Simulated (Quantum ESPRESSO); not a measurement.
# Cu(100), 5 layers against a metal electrode: a series in the charge of the slab, part 2 of 4

What law, if any, do the results for Cu(100), 5 layers against a metal electrode follow against the charge of the slab?

Quantum ESPRESSO 7.5; plane-wave DFT, PBE, GBRV ultrasoft pseudopotentials.

So far. Step 2 (Variable-cell relaxation of the reference):  The last row is no step: it is a fresh SCF in the final cell with a new plane-wave basis, -1 meV from the row before.

### 3. Relaxation with pw.x of the reference

What the set-up leaves free in this member is relaxed.

System of this step: Cu(100), 5 layers. The cell holds 5 atoms: 5 Cu. Cell: a = 2.560 Å, b = 2.560 Å, c = 22.283 Å, α = 90.0°, β = 90.0°, γ = 90.0°. It derives from Cu. Vacuum lies along c.

Contents of ref.relax.in:

```
&control
  prefix = 'ref.relax'
  outdir = './out'
  pseudo_dir = './pseudo'
  nstep = 40
  forc_conv_thr = 0.001
  calculation = 'relax'
/
&system
  ibrav = 0
  nat = 5
  ntyp = 1
  ecutwfc = 40
  ecutrho = 200
  occupations = 'smearing'
  smearing = 'mv'
  degauss = 0.02
/
&electrons
  conv_thr = 1e-08
  mixing_beta = 0.4
  electron_maxstep = 120
  mixing_mode = 'local-TF'
/
&ions
/
ATOMIC_SPECIES
  Cu  63.5460  cu_pbe_v1.2.uspp.F.UPF
CELL_PARAMETERS angstrom
  2.55984472099479 0.00000000000000 0.00000000000000
  0.00000000000000 2.55984472099479 0.00000000000000
  0.00000000000000 0.00000000000000 22.28257990327977
ATOMIC_POSITIONS crystal
  Cu  0.000000000000 0.000000000000 0.337533753375
  Cu  0.500000000000 0.500000000000 0.418766876688
  Cu  0.000000000000 0.000000000000 0.500000000000 0 0 0
  Cu  0.500000000000 0.500000000000 0.581233123312
  Cu  0.000000000000 0.000000000000 0.662466246625
K_POINTS automatic
  12 12 1 0 0 0
```

Launch:

```
> OMP_NUM_THREADS=1 mpirun -n 4 pw.x -nk 4 -in ref.relax.in > ref.relax.out
```

The program printed:

```text
[banner, memory and clock lines left out]
Program PWSCF v.7.5 starts

          URL

     Message from routine setup:
     using ibrav=0 with symmetry is DISCOURAGED, use correct ibrav instead

     G-vector sticks info

     bravais-lattice index     =            0
     lattice parameter (alat)  =       4.8374  a.u.
     unit-cell volume          =     985.3473 (a.u.)^3
     number of atoms/cell      =            5
     number of atomic types    =            1
     number of electrons       =        95.00
     number of Kohn-Sham states=           58
     kinetic-energy cutoff     =      40.0000  Ry
     charge density cutoff     =     200.0000  Ry
     scf convergence threshold =      1.0E-08
     mixing beta               =       0.4000
     number of iterations used =            8  local-TF  mixing
     energy convergence thresh.=      1.0E-04
     force convergence thresh. =      1.0E-03
     Exchange-correlation= SLA  PW   PBE  PBE
                           (   1   4   3   4   0   0   0)
     nstep                     =           40

     celldm(1)=   4.837405  celldm(2)=   0.000000  celldm(3)=   0.000000
     celldm(4)=   0.000000  celldm(5)=   0.000000  celldm(6)=   0.000000

     crystal axes: (cart. coord. in units of alat)
               a(1) = (   1.000000   0.000000   0.000000 )
               a(2) = (   0.000000   1.000000   0.000000 )
               a(3) = (   0.000000   0.000000   8.704661 )

     reciprocal axes: (cart. coord. in units 2 pi/alat)
               b(1) = (  1.000000  0.000000  0.000000 )
               b(2) = (  0.000000  1.000000  0.000000 )
               b(3) = (  0.000000  0.000000  0.114881 )

     PseudoPot. # 1 for Cu read from file:
     ./pseudo/cu_pbe_v1.2.uspp.F.UPF
     Pseudo is Ultrasoft + core correction, Zval = 19.0
     Generated by new atomic code, or converted to UPF format
     Using radial grid of  867 points,  6 beta functions with:
                l(1) =   0
                l(2) =   0
                l(3) =   1
                l(4) =   1
                l(5) =   2
                l(6) =   2
     Q(r) pseudized with  8 coefficients,  rinner =    1.150   1.150   1.150
                                                       1.150   1.150

     atomic species   valence    mass     pseudopotential
     Cu               19.00    63.54600     Cu( 1.00)

     16 Sym. Ops., with inversion, found

   Cartesian axes

     site n.     atom                  positions (alat units)
         1        Cu     tau(   1) = (   0.0000000   0.0000000   2.9381168  )
         2        Cu     tau(   2) = (   0.5000000   0.5000000   3.6452236  )
         3        Cu     tau(   3) = (   0.0000000   0.0000000   4.3523304  )
         4        Cu     tau(   4) = (   0.5000000   0.5000000   5.0594372  )
         5        Cu     tau(   5) = (   0.0000000   0.0000000   5.7665439  )

     number of k points=    28  Marzari-Vanderbilt smearing, width (Ry)=  0.0200
                       cart. coord. in units 2pi/alat
        k(    1) = (   0.0000000   0.0000000   0.0000000), wk =   0.0138889
        k(    2) = (   0.0000000   0.0833333   0.0000000), wk =   0.0555556
        k(    3) = (   0.0000000   0.1666667   0.0000000), wk =   0.0555556
        k(    4) = (   0.0000000   0.2500000   0.0000000), wk =   0.0555556
        k(    5) = (   0.0000000   0.3333333   0.0000000), wk =   0.0555556
        k(    6) = (   0.0000000   0.4166667   0.0000000), wk =   0.0555556
        k(    7) = (   0.0000000  -0.5000000   0.0000000), wk =   0.0277778
        k(    8) = (   0.0833333   0.0833333   0.0000000), wk =   0.0555556
        k(    9) = (   0.0833333   0.1666667   0.0000000), wk =   0.1111111
        k(   10) = (   0.0833333   0.2500000   0.0000000), wk =   0.1111111
        k(   11) = (   0.0833333   0.3333333   0.0000000), wk =   0.1111111
        k(   12) = (   0.0833333   0.4166667   0.0000000), wk =   0.1111111
        k(   13) = (   0.0833333  -0.5000000   0.0000000), wk =   0.0555556
        k(   14) = (   0.1666667   0.1666667   0.0000000), wk =   0.0555556
        k(   15) = (   0.1666667   0.2500000   0.0000000), wk =   0.1111111
        k(   16) = (   0.1666667   0.3333333   0.0000000), wk =   0.1111111
        k(   17) = (   0.1666667   0.4166667   0.0000000), wk =   0.1111111
        k(   18) = (   0.1666667  -0.5000000   0.0000000), wk =   0.0555556
        k(   19) = (   0.2500000   0.2500000   0.0000000), wk =   0.0555556
        k(   20) = (   0.2500000   0.3333333   0.0000000), wk =   0.1111111
        k(   21) = (   0.2500000   0.4166667   0.0000000), wk =   0.1111111
        k(   22) = (   0.2500000  -0.5000000   0.0000000), wk =   0.0555556
        k(   23) = (   0.3333333   0.3333333   0.0000000), wk =   0.0555556
        k(   24) = (   0.3333333   0.4166667   0.0000000), wk =   0.1111111
        k(   25) = (   0.3333333  -0.5000000   0.0000000), wk =   0.0555556
        k(   26) = (   0.4166667   0.4166667   0.0000000), wk =   0.0555556
        k(   27) = (   0.4166667  -0.5000000   0.0000000), wk =   0.0555556
        k(   28) = (  -0.5000000  -0.5000000   0.0000000), wk =   0.0138889

     Dense  grid:    47105 G-vectors     FFT dimensions: (  24,  24, 192)

     Smooth grid:    33701 G-vectors     FFT dimensions: (  20,  20, 180)

     Initial potential from superposition of free atoms

     starting charge      90.0000, renormalised to      95.0000

     negative rho (up, down):  1.485E-04 0.000E+00
     Starting wfcs are   65 randomized atomic wfcs

     per-process dynamical memory:    68.1 Mb

     Self-consistent Calculation

     iteration #  1     ecut=    40.00 Ry     beta= 0.40
     Davidson diagonalization with overlap
     ethr =  1.00E-02,  avg # of iterations =  7.4

     negative rho (up, down):  4.466E-02 0.000E+00

     total energy              =   -2012.54321521 Ry
     estimated scf accuracy    <      61.11727712 Ry

     iteration #  2     ecut=    40.00 Ry     beta= 0.40
     Davidson diagonalization with overlap
     ethr =  1.00E-02,  avg # of iterations =  3.2

     negative rho (up, down):  1.504E-02 0.000E+00

     total energy              =   -2018.79660128 Ry
     estimated scf accuracy    <       0.34064293 Ry

     iteration #  3     ecut=    40.00 Ry     beta= 0.40
     Davidson diagonalization with overlap
     ethr =  3.59E-04,  avg # of iterations =  5.5

     negative rho (up, down):  1.994E-03 0.000E+00

     total energy              =   -2018.82058971 Ry
     estimated scf accuracy    <       0.18283089 Ry

     iteration #  4     ecut=    40.00 Ry     beta= 0.40
     Davidson diagonalization with overlap
[...]
-66.0711 -66.0429 -66.0414 -66.0068 -66.0021 -65.9827 -65.6512 -65.6512
   -65.6216 -65.6216 -65.6094 -65.6094  -3.6561  -2.6887  -1.3056  -0.3871
    -0.2770  -0.0250   0.2998   0.6729   0.6757   0.9156   0.9630   1.1292
     1.1421   1.1429   1.1817   1.3839   1.4163   1.4776   1.5261   1.8322
     1.8916   1.9142   1.9585   2.1922   2.2198   2.2903   2.3962   2.4173
     3.5532   5.6337   7.3537   9.3700   9.9926  10.0524  10.6426  11.2384
    12.3776  12.8100

          k = 0.0000 0.3333 0.0000 (  4228 PWs)   bands (ev):

  -108.6781-108.6780-108.6233-108.2358-108.2358 -66.0946 -66.0880 -66.0782
   -66.0710 -66.0410 -66.0402 -66.0164 -66.0035 -65.9823 -65.6649 -65.6649
   -65.6206 -65.6206 -65.6084 -65.6084  -2.6655  -1.8994  -0.9797  -0.3483
    -0.0967   0.2049   0.5815   0.6681   0.8770   0.9270   0.9777   1.0820
     1.0957   1.1803   1.2014   1.3426   1.3621   1.5096   1.5456   1.7465
     1.8907   2.1052   2.1723   2.1910   2.2916   2.3408   2.4008   2.4850
     4.2736   6.4229   7.8006   8.2889   9.1672  10.4279  10.4870  11.1295
    11.6648  12.5146

          k = 0.0000 0.4167 0.0000 (  4224 PWs)   bands (ev):

  -108.6772-108.6771-108.6226-108.2350-108.2350 -66.1048 -66.0971 -66.0828
   -66.0679 -66.0396 -66.0394 -66.0222 -66.0049 -65.9821 -65.6749 -65.6749
   -65.6199 -65.6199 -65.6076 -65.6076  -1.6411  -1.2958  -0.8739  -0.4154
    -0.1350   0.4508   0.6455   0.7372   0.8530   0.9962   1.0003   1.0307
     1.0808   1.1894   1.1945   1.2429   1.3484   1.6674   1.7968   1.8934
     2.1164   2.1935   2.2178   2.3543   2.3626   2.5797   2.6765   2.9992
     4.6560   5.1730   7.1521   7.6193   8.9632   9.7433  10.8445  11.8707
    12.4708  12.6737

          k = 0.0000-0.5000 0.0000 (  4230 PWs)   bands (ev):

  -108.6768-108.6768-108.6223-108.2347-108.2347 -66.1086 -66.1006 -66.0847
   -66.0665 -66.0391 -66.0390 -66.0240 -66.0056 -65.9820 -65.6786 -65.6786
   -65.6196 -65.6196 -65.6073 -65.6073  -1.0856  -1.0309  -0.9014  -0.4601
    -0.2859   0.6214   0.6481   0.7125   0.8140   0.9672   0.9765   1.0070
     1.1006   1.1995   1.2056   1.3141   1.3476   1.6360   1.8967   1.9244
     2.1330   2.2806   2.2948   2.3063   2.3723   3.3017   3.4877   3.6559
     3.8151   3.8218   6.9745   7.3544   8.7847   9.6143  11.0824  12.1250
    12.4991  13.6050

          k = 0.0833 0.0833 0.0000 (  4145 PWs)   bands (ev):

  -108.6813-108.6808-108.6257-108.2386-108.2386 -66.0858 -66.0725 -66.0502
   -66.0491 -66.0487 -66.0471 -66.0017 -65.9867 -65.9866 -65.6271 -65.6271
   -65.6270 -65.6270 -65.6111 -65.6111  -4.7576  -3.6875  -2.0253  -0.7928
    -0.7011  -0.2927  -0.0295   0.4153   0.7574   0.9796   1.0294   1.0626
     1.0988   1.2503   1.3034   1.5501   1.6501   1.7429   1.7789   1.8023
     1.8323   1.9015   2.1094   2.2114   2.2579   2.3043   2.3590   2.4359
     2.6828   4.3468   5.7068   8.2924   8.8186   9.5632  11.2483  12.1373
    14.5492  14.7776

          k = 0.0833 0.1667 0.0000 (  4178 PWs)   bands (ev):

  -108.6804-108.6800-108.6250-108.2378-108.2378 -66.0833 -66.0735 -66.0595
   -66.0593 -66.0484 -66.0468 -66.0014 -65.9955 -65.9864 -65.6371 -65.6371
   -65.6263 -65.6263 -65.6103 -65.6102  -4.2726  -3.2331  -1.6486  -0.5166
    -0.4805  -0.1653   0.0806   0.4672   0.6896   0.9888   1.0010   1.0793
     1.0855   1.1128   1.2701   1.4739   1.5437   1.6647   1.6775   1.7642
     1.7895   1.8679   2.0715   2.0998   2.2034   2.2822   2.3836   2.4327
     3.1488   4.9774   6.4880   8.7615   9.3238  10.0069  11.7320  12.4964
    13.0290  14.1654

          k = 0.0833 0.2500 0.0000 (  4196 PWs)   bands (ev):

  -108.6791-108.6788-108.6240-108.2366-108.2366 -66.0830 -66.0771 -66.0711
   -66.0708 -66.0468 -66.0456 -66.0066 -66.0021 -65.9860 -65.6509 -65.6509
   -65.6253 -65.6253 -65.6092 -65.6092  -3.5023  -2.5426  -1.1813  -0.2844
    -0.2067   0.0106   0.3099   0.6015   0.6248   0.8147   0.9496   1.1267
     1.1309   1.1738   1.2293   1.3442   1.4177   1.4608   1.5974   1.7446
     1.8440   1.9298   2.0285   2.0882   2.1797   2.3264   2.3969   2.5254
     3.7622   5.8253   7.5562   9.5282  10.1594  10.2091  10.7848  11.3831
    12.5382  12.9535

          k = 0.0833 0.3333 0.0000 (  4217 PWs)   bands (ev):

  -108.6778-108.6776-108.6230-108.2355-108.2355 -66.0937 -66.0876 -66.0776
   -66.0705 -66.0452 -66.0442 -66.0161 -66.0035 -65.9857 -65.6646 -65.6646
   -65.6243 -65.6243 -65.6081 -65.6081  -2.5269  -1.7678  -0.8742  -0.2647
     0.0006   0.1698   0.5432   0.5814   0.7884   0.8722   0.9537   1.0133
     1.0527   1.2004   1.2733   1.3494   1.4019   1.4790   1.5471   1.7868
     1.9841   2.0295   2.1234   2.1761   2.2372   2.3584   2.3684   2.8267
     4.5069   6.6343   7.9224   8.4680   9.2917  10.5554  10.6411  11.2949
    11.8111  12.6457

          k = 0.0833 0.4167 0.0000 (  4225 PWs)   bands (ev):

  -108.6768-108.6768-108.6223-108.2347-108.2347 -66.1039 -66.0969 -66.0818
   -66.0674 -66.0441 -66.0432 -66.0217 -66.0051 -65.9855 -65.6746 -65.6746
   -65.6236 -65.6236 -65.6073 -65.6073  -1.5277  -1.1828  -0.7822  -0.3493
    -0.0603   0.3805   0.5584   0.7005   0.8165   0.8345   0.9589   0.9964
     1.0475   1.1927   1.2265   1.3453   1.3677   1.6806   1.7233   1.9216
     2.0579   2.1407   2.2184   2.2697   2.3403   2.7385   2.7799   3.4398
     4.9500   5.3308   7.2432   7.7698   9.0599   9.8862  10.9709  12.0261
    12.5979  12.8324

          k = 0.0833-0.5000 0.0000 (  4234 PWs)   bands (ev):

  -108.6765-108.6765-108.6220-108.2344-108.2344 -66.1078 -66.1004 -66.0836
   -66.0661 -66.0437 -66.0428 -66.0235 -66.0057 -65.9854 -65.6783 -65.6782
   -65.6233 -65.6233 -65.6071 -65.6071  -0.9805  -0.9389  -0.8047  -0.4011
    -0.2363   0.5401   0.5726   0.6543   0.8006   0.8143   0.9604   0.9718
     1.1073   1.1204   1.2905   1.3393   1.3500   1.7319   1.7899   2.0209
     2.0320   2.1929   2.2218   2.2929   2.3718   3.6201   3.7606   3.7672
     4.0592   4.1071   7.0587   7.4943   8.8712   9.7526  11.1927  12.2638
    12.6447  13.7566

          k = 0.1667 0.1667 0.0000 (  4187 PWs)   bands (ev):

  -108.6795-108.6791-108.6242-108.2369-108.2369 -66.0807 -66.0733 -66.0600
   -66.0600 -66.0572 -66.0565 -66.0014 -65.9954 -65.9951 -65.6365 -65.6365
   -65.6362 -65.6362 -65.6095 -65.6095  -3.7999  -2.7906  -1.2855  -0.2939
    -0.2398  -0.0248   0.1668   0.4561   0.5684   0.7521   0.9355   1.1299
     1.1966   1.2013   1.2910   1.3284   1.4431   1.5456   1.6130   1.7413
     1.7667   1.9400   1.9894   2.0200   2.1983   2.2231   2.4205   2.5715
     3.6243   5.5414   7.1554   9.2299   9.8269  10.4513  12.2154  12.8939
    12.9983  14.2102

          k = 0.1667 0.2500 0.0000 (  4202 PWs)   bands (ev):

  -108.6782-108.6780-108.6232-108.2358-108.2358 -66.0803 -66.0751 -66.0714
   -66.0698 -66.0574 -66.0565 -66.0064 -66.0023 -65.9949 -65.6501 -65.6501
   -65.6353 -65.6353 -65.6084 -65.6084  -3.0576  -2.1275  -0.8510  -0.0848
    -0.0263   0.1619   0.3378   0.4400   0.4975   0.5806   0.8891   1.0358
     1.1236   1.3076   1.3194   1.3446   1.4354   1.5268   1.6033   1.6858
     1.8164   1.8933   1.9591   2.0029   2.2442   2.2762   2.4082   2.8891
     4.2713   6.3584   8.1379  10.0003  10.6113  10.6581  11.2097  11.7687
    13.0191  13.3752

          k = 0.1667 0.3333 0.0000 (  4218 PWs)   bands (ev):

  -108.6769-108.6768-108.6222-108.2347-108.2347 -66.0913 -66.0866 -66.0758
   -66.0690 -66.0562 -66.0550 -66.0159 -66.0039 -65.9948 -65.6638 -65.6638
   -65.6343 -65.6343 -65.6074 -65.6074  -2.1402  -1.4048  -0.5988  -0.0796
     0.0614   0.2576   0.3524   0.4634   0.6103   0.6498   0.8755   0.9626
     1.0219   1.3200   1.3368   1.3913   1.4519   1.5374   1.5942   1.8984
     1.9455   1.9814   2.0849   2.1415   2.3191   2.3273   2.5398   3.3928
     5.1001   7.2247   8.2603   8.9763   9.6685  10.9362  11.1033  11.7890
    12.2501  13.0373

          k = 0.1667 0.4167 0.0000 (  4220 PWs)   bands (ev):

  -108.6760-108.6760-108.6215-108.2339-108.2339 -66.1015 -66.0964 -66.0792
   -66.0661 -66.0552 -66.0536 -66.0217 -66.0056 -65.9948 -65.6738 -65.6738
   -65.6336 -65.6336 -65.6067 -65.6067  -1.2405  -0.8807  -0.5491  -0.2193
[key lines of the parts left out:]
total energy              =   -2018.82221052 Ry
the Fermi energy is     3.8644 ev
convergence has been achieved in  14 iterations
```

The job ended after 2.2 min (4 MPI ranks of Intel Xeon Platinum 8488C (Sapphire Rapids), shared host; peak memory 0.56 GiB; 8.9 min of CPU time).

The steps of the relaxation:

| step | energy less that of the first step (eV) | largest force (eV/Å) |
| --- | --- | --- |
| 1 | 0.0000 | 0.2284 |
| 2 | -0.0028 | 0.1829 |
| 3 | -0.0053 | 0.1358 |
| 4 | -0.0076 | 0.0577 |
| 5 | -0.0083 | 0.0097 |

The atoms that moved most (Å):

| atom | dx | dy | dz | length |
| --- | --- | --- | --- | --- |
| Cu2 | 0.000 | 0.000 | -0.024 | 0.024 |
| Cu4 | 0.000 | 0.000 | 0.024 | 0.024 |
| Cu5 | 0.000 | 0.000 | -0.017 | 0.017 |
| Cu1 | 0.000 | 0.000 | 0.017 | 0.017 |

The relaxation lowers the energy by 2 meV an atom. On the free atoms the largest force ends at 0.010 eV/Å.

Numbers from this step:

- free energy: -27467.4755 eV
- Fermi energy: 3.867 eV

(Continued in part 3 of 4.)

[Logs are printed without paths, hosts, clocks, repeated set-up lines and the standing remarks that a program may print on its own settings, such as how far it seeks lower states.]

[Hosts, paths, dates, database ids (printed as entryN), source tags and the programs' standing remarks are cut or masked in the printed files.]

[Maps of the electrostatic potential energy from the unnamed code leave out the sawtooth potential of an applied field or a dipole correction, so their vacuum need not be flat; planar profiles and work functions include it.]
